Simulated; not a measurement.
## How fast states decay through BaMgIBrF2

Wanted: the relaxed cell of BaMgIBrF2, its band edges and its decay constants. It is built by putting Mg for part of the Ba in the Ba2IBrF2 structure of space group P4mm, with the volume rescaled by atomic radii. The parent structure comes from the Materials Project.

Program: an electronic-structure code. Level of theory: PBEsol DFT, plane waves, PAW files, in the first sound run; inputs show where later runs differ. Results are calculated unless marked as measured.

The structure was built from a prototype and need not be the compound's stable phase.

### Step 1. The starting structure

It takes space group P4mm (No. 99, tetragonal). Conventional cell: a = 4.340 Å, b = 4.340 Å, c = 7.502 Å, α = 90.00°, β = 90.00°, γ = 90.00°. Nearest to Ba lie 4 F at 2.54 Å and 4 I at 3.37 Å and 2 Br at 3.66 to 3.85 Å. Nearest to Mg lie 4 F at 2.56 Å and 4 Br at 3.28 Å and 1 I at 3.42 Å. I has 4 Ba at 3.37 Å and 1 Mg at 3.42 Å nearest. Nearest to Br lie 4 Mg at 3.28 Å and 4 F at 3.33 Å and 2 Ba at 3.66 to 3.85 Å. F has 2 Ba at 2.54 Å and 2 Mg at 2.56 Å nearest. It derives from Ba2IBrF2. Mg for part of the Ba in the Ba2IBrF2 structure of space group P4mm. Farther neighbours and most contacts between anions are not listed.

### Step 2. Relaxing the new crystal

The substituted atoms don't fit the parent's cell, so cell and atoms relax together. A small smearing keeps the run stable in case the gap closes on the way.

The input, input.yaml:

```yaml
crystal:
  lattice:
    - [4.3403425651, 0.0, 0.0]
    - [0.0, 4.3403425651, 0.0]
    - [0.0, 0.0, 7.5021894902]
  atoms:
    - { symbol: Ba, position: [0.5, 0.5, 0.827396] }
    - { symbol: Mg, position: [0.0, 0.0, 0.185191] }
    - { symbol: I, position: [0.0, 0.0, 0.641387] }
    - { symbol: Br, position: [0.5, 0.5, 0.340098] }
    - { symbol: F, position: [0.5, 0.0, 0.002964] }
    - { symbol: F, position: [0.0, 0.5, 0.002964] }
kpoints:
  mp_grid: { grid: [6, 6, 4] }
scf:
  occupations: { method: gaussian, width: 0.03 }
hamiltonian:
  xc: pbesol
output:
  forces: true
  stress: true
relax:
  f_tol: 0.02
  max_steps: 60
  cell: {}
```

Run with:

```bash
dft run input.yaml --threads 2 --pin off --max-ram 4096MiB --backend cpu --events-out ev --progress --plain --runs-dir out
```

Numbers of over 12 decimals in the logs are rounded to 6 here.

The log of the run:

```text
Engine: dft, aarch64-unknown-linux-gnu
Pseudopotentials: kind: paw
Pseudopotential: Ba, paw, valence charge 10, recommended cutoff 420 eV (normal), Ba.paw
Pseudopotential: Mg, paw, valence charge 10, recommended cutoff 420 eV (normal), Mg.paw
Pseudopotential: I, paw, valence charge 17, recommended cutoff 420 eV (normal), I.paw
Pseudopotential: Br, paw, valence charge 7, recommended cutoff 420 eV (normal), Br.paw
Pseudopotential: F, paw, valence charge 7, recommended cutoff 420 eV (normal), F.paw
Functional definition: PBEsol
  exchange = pbesol_x
  correlation = pbesol_c
Crystal: 6 atoms, lattice volume = 141.331 Å³
Basis set: ecut = 420 eV, 2753 PW (Γ), exchange–correlation on 60×60×108 points (8 copies of the dense FFT grid, shifted against one another)
Bands: 35, of which v1, the nominal top of the filled ones, is band 29 counted from 1 (28 counted from 0)
Symmetry: 8 space group operations
Space group: P4mm (ITA 99), of the structure as read, at distance tolerance 5.2e-5 Å
k-points: 30 of 144 (time reversal used)
Non-local potential: Ba, projectors of the file, l = 0: 3, l = 1: 2, l = 2: 2, l = 3: 2
Non-local potential: Mg, projectors of the file, l = 0: 3, l = 1: 2, l = 2: 1
Non-local potential: I, projectors of the file, l = 0: 2, l = 1: 2, l = 2: 2, l = 3: 2
Non-local potential: Br, projectors of the file, l = 0: 2, l = 1: 2, l = 2: 2
Non-local potential: F, projectors of the file, l = 0: 2, l = 1: 2, l = 2: 1
PAW form: soft (Blöchl's): semilocal exchange-correlation on the pseudo side does not see the compensation charge
PAW frozen core: Ba, regenerated for the run's functional, and the local potential with it (the file was generated under x = pbe(κ = 0.804, μ = 0.219515), c = pbe(β = 0.066725))
PAW frozen core: Mg, regenerated for the run's functional, and the local potential with it (the file was generated under x = pbe(κ = 0.804, μ = 0.219515), c = pbe(β = 0.066725))
PAW frozen core: I, regenerated for the run's functional, and the local potential with it (the file was generated under x = pbe(κ = 0.804, μ = 0.219515), c = pbe(β = 0.066725))
PAW frozen core: Br, regenerated for the run's functional, and the local potential with it (the file was generated under x = pbe(κ = 0.804, μ = 0.219515), c = pbe(β = 0.066725))
PAW frozen core: F, regenerated for the run's functional, and the local potential with it (the file was generated under x = pbe(κ = 0.804, μ = 0.219515), c = pbe(β = 0.066725))
PAW one-centre angular grid: Ba, 194 points (default); XC on 64 Gauss nodes
PAW one-centre angular grid: Mg, 110 points (default); XC on 64 Gauss nodes
PAW one-centre angular grid: I, 590 points (default); XC on 64 Gauss nodes
PAW one-centre angular grid: Br, 110 points (default); XC on 64 Gauss nodes
PAW one-centre angular grid: F, 110 points (default); XC on 64 Gauss nodes
Initial density: superposition of atomic densities (neutral atoms: chi_scale 0, normalization atom), corrected by the library's trained network
Initial wavefunctions: pseudopotential atomic-orbital guess
Functional: x = pbesol(κ = 0.804, μ = 0.123457), c = pbesol(β = 0.046)
SCF iter   1: F=—  HF=-19552.820708 eV  |F-HF|=—  |Δ(HF+E_count)|=         —  Δρ=7.68e-3  dr2=6.58e-2  ethr=1.77e-3  ⟨swp⟩=8.6  Hψ=5386  notcnv=0  defer=7
preconditioner: auto → Resta (q_TF=auto, 2.352 Å⁻¹)  ε∞=3.9  [insulator: Δε(μ)=1.704 eV  Ē_g=10.612 eV  σ=0.030 eV  W_gap=1.00  n_scr=36 (ndim 8)  ℏωp=18.2 eV  f_vac=0.001  D(μ)=0.00/eV (n_scr^D=0)  ε∞_Penn≈3.9]
SCF iter   2: F=—  HF=-19552.804186 eV  |F-HF|=—  |Δ(HF+E_count)|=   1.65e-2  Δρ=2.02e-3  dr2=7.12e-3  ethr=1.13e-4  ⟨swp⟩=2.9  Hψ=2047  notcnv=0  defer=43
SCF iter   3: F=—  HF=-19552.803205 eV  |F-HF|=—  |Δ(HF+E_count)|=   9.81e-4  Δρ=8.83e-4  dr2=1.90e-3  ethr=1.23e-5  ⟨swp⟩=2.0  Hψ=1718  notcnv=0  defer=43
SCF iter   4: F=—  HF=-19552.803137 eV  |F-HF|=—  |Δ(HF+E_count)|=   6.82e-5  Δρ=3.86e-4  dr2=4.78e-4  ethr=3.28e-6  ⟨swp⟩=2.4  Hψ=1585  notcnv=0  defer=43
SCF iter   5: F=—  HF=-19552.803101 eV  |F-HF|=—  |Δ(HF+E_count)|=   3.54e-5  Δρ=9.65e-5  dr2=2.91e-5  ethr=8.24e-7  ⟨swp⟩=2.4  Hψ=1516  notcnv=0  defer=43
SCF iter   6: F=—  HF=-19552.803049 eV  |F-HF|=—  |Δ(HF+E_count)|=   5.27e-5  Δρ=2.15e-5  dr2=8.84e-7  ethr=5.01e-8  ⟨swp⟩=2.2  Hψ=1611  notcnv=0  defer=43
SCF iter   7: F=-19552.803048 eV  HF=-19552.803048 eV  |F-HF|=1.56e-9  |Δ(HF+E_count)|=   1.24e-7  Δρ=4.50e-6  dr2=3.74e-8  ethr=1.72e-10  ⟨swp⟩=5.1  Hψ=4652  notcnv=0
SCF 1 converged in 7 iterations: F = -19552.803048 eV  dr2 = 3.74e-8
  greatest PAW one-centre occupation: 1.000 electrons in one spin orbital (limit 2), on the Mg atom at site 1 (counted from 0), in its partial waves of l = 0
relax step   1: F+E_penalty+E_count = -19552.80304849 eV  Δ(F+E_penalty+E_count) = +0.000e0 eV  max|allowed force component| = 9.896e-1 eV/Å  Δτ_max = 0.0000 Å  P = -1.838 GPa  Ω = 141.331 Å³  (7 SCF iters, dr2 threshold 1.00e-7 eV, accepted)
Crystal: 6 atoms, lattice volume = 137.022 Å³
Basis set: ecut = 420 eV, 2665 PW (Γ), exchange–correlation on 60×60×108 points (8 copies of the dense FFT grid, shifted against one another)
Initial density: handed on by an earlier stage of this run
Initial wavefunctions: those handed on with the density
iter 1 solved again at ethr=7.18e-4 eV; its pass at ethr=3.10e-3 eV (dr2=4.16e-1 eV) is discarded
SCF iter   1: F=—  HF=-19553.373504 eV  |F-HF|=—  |Δ(HF+E_count)|=         —  Δρ=2.21e-2  dr2=4.24e-1  ethr=7.18e-4  ⟨swp⟩=1.5  Hψ=6173  notcnv=0
preconditioner: auto → Resta (q_TF=auto, 2.364 Å⁻¹)  ε∞=4.0  [insulator: Δε(μ)=2.165 eV  Ē_g=10.673 eV  σ=0.030 eV  W_gap=1.00  n_scr=36 (ndim 8)  ℏωp=18.5 eV  f_vac=0.000  D(μ)=0.00/eV (n_scr^D=0)  ε∞_Penn≈4.0]
SCF iter   2: F=—  HF=-19553.240718 eV  |F-HF|=—  |Δ(HF+E_count)|=   1.33e-1  Δρ=9.45e-3  dr2=7.08e-2  ethr=7.18e-4  ⟨swp⟩=2.5  Hψ=1792  notcnv=0
SCF iter   3: F=—  HF=-19553.218054 eV  |F-HF|=—  |Δ(HF+E_count)|=   2.27e-2  Δρ=3.92e-3  dr2=1.27e-2  ethr=1.22e-4  ⟨swp⟩=3.0  Hψ=2088  notcnv=0  defer=34
SCF iter   4: F=—  HF=-19553.215095 eV  |F-HF|=—  |Δ(HF+E_count)|=   2.96e-3  Δρ=9.94e-4  dr2=5.49e-4  ethr=2.18e-5  ⟨swp⟩=2.1  Hψ=1730  notcnv=0  defer=34
SCF iter   5: F=—  HF=-19553.215107 eV  |F-HF|=—  |Δ(HF+E_count)|=   1.18e-5  Δρ=1.84e-4  dr2=3.72e-5  ethr=9.47e-7  ⟨swp⟩=2.6  Hψ=1666  notcnv=0  defer=34
SCF iter   6: F=—  HF=-19553.215109 eV  |F-HF|=—  |Δ(HF+E_count)|=   2.21e-6  Δρ=6.33e-5  dr2=4.09e-6  ethr=6.41e-8  ⟨swp⟩=2.0  Hψ=1586  notcnv=0  defer=34
[...]
relax step  12: F+E_penalty+E_count = -19553.45224327 eV  Δ(F+E_penalty+E_count) = -3.807e-2 eV  max|allowed force component| = 3.389e-3 eV/Å  Δτ_max = 0.0000 Å  P = +0.345 GPa  Ω = 134.288 Å³  stress off target by 1.12e0 GPa  SCF on the basis re-selected at this cell (its energy is not comparable with the rows above)  (8 SCF iters)
relax step  13: F+E_penalty+E_count = -19553.47040271 eV  Δ(F+E_penalty+E_count) = -1.816e-2 eV  max|allowed force component| = 9.032e-2 eV/Å  Δτ_max = 0.0266 Å  P = -0.103 GPa  Ω = 136.261 Å³  energy of the carried Pulay correction = -2.596e-3 eV  (6 SCF iters, dr2 threshold 6.00e-7 eV, accepted)
relax step  14: F+E_penalty+E_count = -19553.47453679 eV  Δ(F+E_penalty+E_count) = -4.134e-3 eV  max|allowed force component| = 4.272e-2 eV/Å  Δτ_max = 0.0519 Å  P = +0.160 GPa  Ω = 137.424 Å³  energy of the carried Pulay correction = -4.160e-3 eV  (7 SCF iters, dr2 threshold 5.10e-7 eV, accepted)
relax step  15: F+E_penalty+E_count = -19553.47523609 eV  Δ(F+E_penalty+E_count) = -6.993e-4 eV  max|allowed force component| = 2.312e-2 eV/Å  Δτ_max = 0.0062 Å  P = +0.004 GPa  Ω = 137.850 Å³  energy of the carried Pulay correction = -4.668e-3 eV  (6 SCF iters, dr2 threshold 1.88e-7 eV, accepted)
relax step  16: F+E_penalty+E_count = -19553.47547740 eV  Δ(F+E_penalty+E_count) = -2.413e-4 eV  max|allowed force component| = 5.170e-3 eV/Å  Δτ_max = 0.0037 Å  P = +0.001 GPa  Ω = 137.793 Å³  energy of the carried Pulay correction = -4.585e-3 eV  (6 SCF iters, dr2 threshold 3.34e-8 eV, accepted)
relax step  17: F+E_penalty+E_count = -19553.48625871 eV  Δ(F+E_penalty+E_count) = -1.078e-2 eV  max|allowed force component| = 6.062e-3 eV/Å  Δτ_max = 0.0000 Å  P = +0.128 GPa  Ω = 137.793 Å³  stress off target by 3.36e-1 GPa  SCF on the basis re-selected at this cell (its energy is not comparable with the rows above)  (8 SCF iters)
relax step  18: F+E_penalty+E_count = -19553.48699988 eV  Δ(F+E_penalty+E_count) = -7.412e-4 eV  max|allowed force component| = 1.426e-2 eV/Å  Δτ_max = 0.0211 Å  P = +0.067 GPa  Ω = 138.991 Å³  energy of the carried Pulay correction = -1.544e-3 eV  (7 SCF iters, dr2 threshold 2.83e-7 eV, accepted)
relax step  19: F+E_penalty+E_count = -19553.48624058 eV  Δ(F+E_penalty+E_count) = +7.593e-4 eV  max|allowed force component| = 3.698e-2 eV/Å  Δτ_max = 0.0098 Å  P = -0.058 GPa  Ω = 139.625 Å³  energy of the carried Pulay correction = -2.404e-3 eV  (6 SCF iters, dr2 threshold 3.41e-8 eV, accepted)
relax step  20: F+E_penalty+E_count = -19553.48652732 eV  Δ(F+E_penalty+E_count) = -2.867e-4 eV  max|allowed force component| = 1.400e-3 eV/Å  Δτ_max = 0.0018 Å  P = -0.001 GPa  Ω = 139.490 Å³  energy of the carried Pulay correction = -2.219e-3 eV  (5 SCF iters, dr2 threshold 8.55e-8 eV, accepted)
relax step  21: F+E_penalty+E_count = -19553.48914505 eV  Δ(F+E_penalty+E_count) = -2.618e-3 eV  max|allowed force component| = 1.633e-3 eV/Å  Δτ_max = 0.0000 Å  P = +0.010 GPa  Ω = 139.490 Å³  stress off target by 5.30e-2 GPa  SCF on the basis re-selected at this cell (its energy is not comparable with the rows above)  (7 SCF iters)
relax step  22: F+E_penalty+E_count = -19553.48896219 eV  Δ(F+E_penalty+E_count) = +1.829e-4 eV  max|allowed force component| = 1.597e-3 eV/Å  Δτ_max = 0.0038 Å  P = +0.001 GPa  Ω = 139.707 Å³  energy of the carried Pulay correction = -2.676e-4 eV  (7 SCF iters, dr2 threshold 7.01e-9 eV, accepted)
iter 1 solved again at ethr=5.85e-6 eV; its pass at ethr=3.10e-3 eV (dr2=3.39e-3 eV) is discarded
SCF iter   1: F=—  HF=-19553.489088 eV  |F-HF|=—  |Δ(HF+E_count)|=         —  Δρ=9.77e-5  dr2=3.57e-7  ethr=5.85e-6  ⟨swp⟩=3.1  Hψ=8390  notcnv=0
eigensolver tolerance schedule: the retry pair's looser diagonalisation over-reported the residual by 9491.23 of it (diagonalisation noise at an unbounded share of the residual, at the tolerance the schedule requests for it); recorded, not acted on — ethr = c·dr2/N_el stays at c = 1.0e-1
preconditioner: auto → Resta (q_TF=auto, 2.356 Å⁻¹)  ε∞=3.8  [insulator: Δε(μ)=2.440 eV  Ē_g=10.924 eV  σ=0.030 eV  W_gap=1.00  n_scr=30 (ndim 8)  ℏωp=18.3 eV  f_vac=0.028  D(μ)=0.00/eV (n_scr^D=0)  ε∞_Penn≈3.8]
SCF iter   2: F=—  HF=-19553.489161 eV  |F-HF|=—  |Δ(HF+E_count)|=   7.33e-5  Δρ=4.94e-5  dr2=1.02e-7  ethr=6.16e-10  ⟨swp⟩=3.9  Hψ=3060  notcnv=0
SCF iter   3: F=—  HF=-19553.489191 eV  |F-HF|=—  |Δ(HF+E_count)|=   2.98e-5  Δρ=1.85e-5  dr2=1.22e-8  ethr=1.76e-10  ⟨swp⟩=2.0  Hψ=1818  notcnv=0
SCF iter   4: F=—  HF=-19553.489196 eV  |F-HF|=—  |Δ(HF+E_count)|=   4.85e-6  Δρ=1.35e-6  dr2=1.47e-9  ethr=2.11e-11  ⟨swp⟩=2.0  Hψ=1680  notcnv=0
SCF iter   5: F=—  HF=-19553.489196 eV  |F-HF|=—  |Δ(HF+E_count)|=   2.47e-9  Δρ=4.29e-7  dr2=2.71e-10  ethr=2.53e-12  ⟨swp⟩=2.9  Hψ=1793  notcnv=0
SCF iter   6: F=-19553.489196 eV  HF=-19553.489196 eV  |F-HF|=7.28e-12  |Δ(HF+E_count)|=  5.09e-11  Δρ=1.13e-7  dr2=1.80e-11  ethr=1.00e-12  ⟨swp⟩=5.2  Hψ=4651  notcnv=0
SCF 23 converged in 6 iterations: F = -19553.489196 eV  dr2 = 1.80e-11
relax step  23: F+E_penalty+E_count = -19553.48919596 eV  Δ(F+E_penalty+E_count) = -2.338e-4 eV  max|allowed force component| = 1.603e-3 eV/Å  Δτ_max = 0.0000 Å  P = +0.002 GPa  Ω = 139.707 Å³  stress off target by 1.56e-2 GPa  SCF on the basis re-selected at this cell (its energy is not comparable with the rows above)  (6 SCF iters)
basis re-selected at this cell: Δ(F+E_penalty+E_count) = -2.338e-4 eV, ΔP = +0.001 GPa vs the last step (what re-selecting the basis moved, of the pressure what is left beyond the Pulay correction that the steps carried, after the strain that the cell walked since its last selection, with what the two solves' SCF thresholds leave and, on support functions, any second-order correction that the steps lacked; it is no m [...]
SCF converged after 6 iterations
Free energy (F): -19553.489196 eV
Harris-Foulkes:  -19553.489196 eV  (|F-HF|=7.28e-12)
Internal energy: -19553.489196 eV  (E = F + TS)
E sigma→0 (E₀):  -19553.489196 eV
Fermi energy:    6.886335 eV
--- Per-component energies (eV) ---
  E_band       = -838.831825
  E_kinetic    = 983.237851
  E_local      = -5974.559856  (includes V_loc(G=0)·N_el)
  E_nonlocal   = 283.648653
  E_hartree    = 2553.463691
  E_xc         = -743.821431
  E_vxc        = -610.982445  (∫ρ·V_xc dr)
  E_paw        = -12749.967688  (= ΣΔE_a)
  E_vpaw       = -627.107537  (= ΣTr[D̂ρ^β])
  E_aug_tail   = 0.004068  (compensation charges beyond the density's cutoff)
  E_ewald      = -3906.294077
  E_core_change = 0.799593  (= ΣΔE_core)
  E_smearing   = -0.000000  (= −TS)
  E_closure    = 0.000000  (closes the sum)
  Σ components = -19553.489196   (vs F -19553.489196, Δ=0.00e0)
--- Forces (eV/Å), atoms counted from 1 ---
  atom   1  Ba     0.00000000     0.00000000     0.00042338
  atom   2  Mg    -0.00000000    -0.00000000     0.00110858
  atom   3  I     -0.00000000    -0.00000000     0.00139725
  atom   4  Br    -0.00000000    -0.00000000    -0.00160350
  atom   5  F      0.00000000     0.00000000    -0.00066516
  atom   6  F     -0.00000000    -0.00000000    -0.00066516
  max |Σ_I F_I| component: 4.62e-6 eV/Å
--- Stress (GPa, compression-positive) ---
       -0.004473       0.000000      -0.000000
        0.000000      -0.004473       0.000000
       -0.000000       0.000000       0.015644
  P = ⅓ Tr σ = 0.0022 GPa (0.022 kbar)
--- Relaxed structure (19 steps of the walk, 19 accepted, 4 SCFs on fresh bases) ---
  F+E_penalty+E_count = -19553.48919596 eV   max|allowed force component| = 1.603e-3 eV/Å   (the final SCF, on the basis selected at the relaxed cell)
  cell:  # Å, volume = 139.7068 Å³
    - [3.922650, 0, 0]
    - [0, 3.922650, 0.0]
    - [0, 0.0, 9.079428]
  atoms:
    - { symbol: Ba, position: [0.500000, 0.500000, 0.846277] }
    - { symbol: Mg, position: [0, 0, 0.148285] }
    - { symbol: I, position: [0, 0, 0.635154] }
    - { symbol: Br, position: [0.500000, 0.500000, 0.304231] }
    - { symbol: F, position: [0.500000, 0, 0.033026] }
    - { symbol: F, position: [0, 0.500000, 0.033026] }
```

It took 2.9 min on 2 threads of Arm Neoverse V2, shared host; peak memory 0.47 GiB; 5.6 min of CPU time.

Step by step (22 of 23):

```csv
step,energy less that of the first step (eV),largest force component (eV/Å),pressure (GPa),volume (Å³)
1,0.0000,0.9896,-1.84,141.33
2,-0.4121,0.2609,-1.89,137.02
3,-0.4895,0.3369,0.75,129.00
4,-0.5107,0.1229,0.26,129.93
5,-0.5347,0.1750,0.01,130.88
6,-0.5842,0.2067,0.08,132.43
7,-0.5991,0.2487,0.09,134.43
8,-0.6088,0.0481,-0.13,134.95
9,-0.6112,0.0460,0.13,133.68
10,-0.6110,0.0300,0.00,134.29
11,-0.6111,0.0011,0.00,134.29
13,-0.6674,0.0903,-0.10,136.26
14,-0.6715,0.0427,0.16,137.42
15,-0.6722,0.0231,0.00,137.85
16,-0.6724,0.0052,0.00,137.79
17*,-0.6832,0.0061,0.13,137.79
18,-0.6840,0.0143,0.07,138.99
19,-0.6832,0.0370,-0.06,139.63
20,-0.6835,0.0014,0.00,139.49
21*,-0.6861,0.0016,0.01,139.49
22,-0.6859,0.0016,0.00,139.71
23*,-0.6861,0.0016,0.00,139.71
```

Relaxation steps marked * repeat the geometry before them on a plane-wave basis chosen anew for their cell, so energy and pressure can jump there. Other such steps can lie between the rows shown.

Forces are held to the 8 operations that the run works with; a distortion that breaks them can't arise in this run.

| cell as run | before | after | change |
| --- | --- | --- | --- |
| a (Å) | 4.340 | 3.923 | -9.6 % |
| b (Å) | 4.340 | 3.923 | -9.6 % |
| c (Å) | 7.502 | 9.079 | +21.0 % |
| volume (Å³/atom) | 23.56 | 23.28 | -1.1 % |

The atoms that moved most (Å, as changes of fractional coordinates times the final cell):

| atom | dx | dy | dz | length |
| --- | --- | --- | --- | --- |
| Mg2 | 0.000 | 0.000 | -0.335 | 0.335 |
| Br4 | 0.000 | 0.000 | -0.326 | 0.326 |
| F5 | 0.000 | 0.000 | 0.273 | 0.273 |
| F6 | 0.000 | 0.000 | 0.273 | 0.273 |
| Ba1 | 0.000 | 0.000 | 0.171 | 0.171 |
| I3 | 0.000 | 0.000 | -0.057 | 0.057 |

The relaxed structure:

```xyz
6
Lattice="3.9227 0.0000 0.0000 0.0000 3.9227 0.0000 0.0000 0.0000 9.0794" Properties=species:S:1:pos:R:3 pbc="T T T"
Ba    1.9613    1.9613    7.6837
Mg    0.0000    0.0000    1.3463
I     0.0000    0.0000    5.7668
Br    1.9613    1.9613    2.7622
F     1.9613    0.0000    0.2999
F     0.0000    1.9613    0.2999
```

Numbers from this step:

| Item | Value |
| --- | --- |
| free energy | -19553.4892 eV |
| Fermi energy | 6.886 eV |
| pressure | 0.002232 GPa |

The largest force component on a free atom ends at 0.0016 eV/Å.

(Continued in part 2 of 4.)

[Logs are printed without paths, hosts, clocks, repeated set-up lines and the standing remarks that a program may print on its own settings, such as how far it seeks lower states.]

[Hosts, paths, dates, database ids (printed as entryN), source tags and the programs' standing remarks are cut or masked in the printed files.]
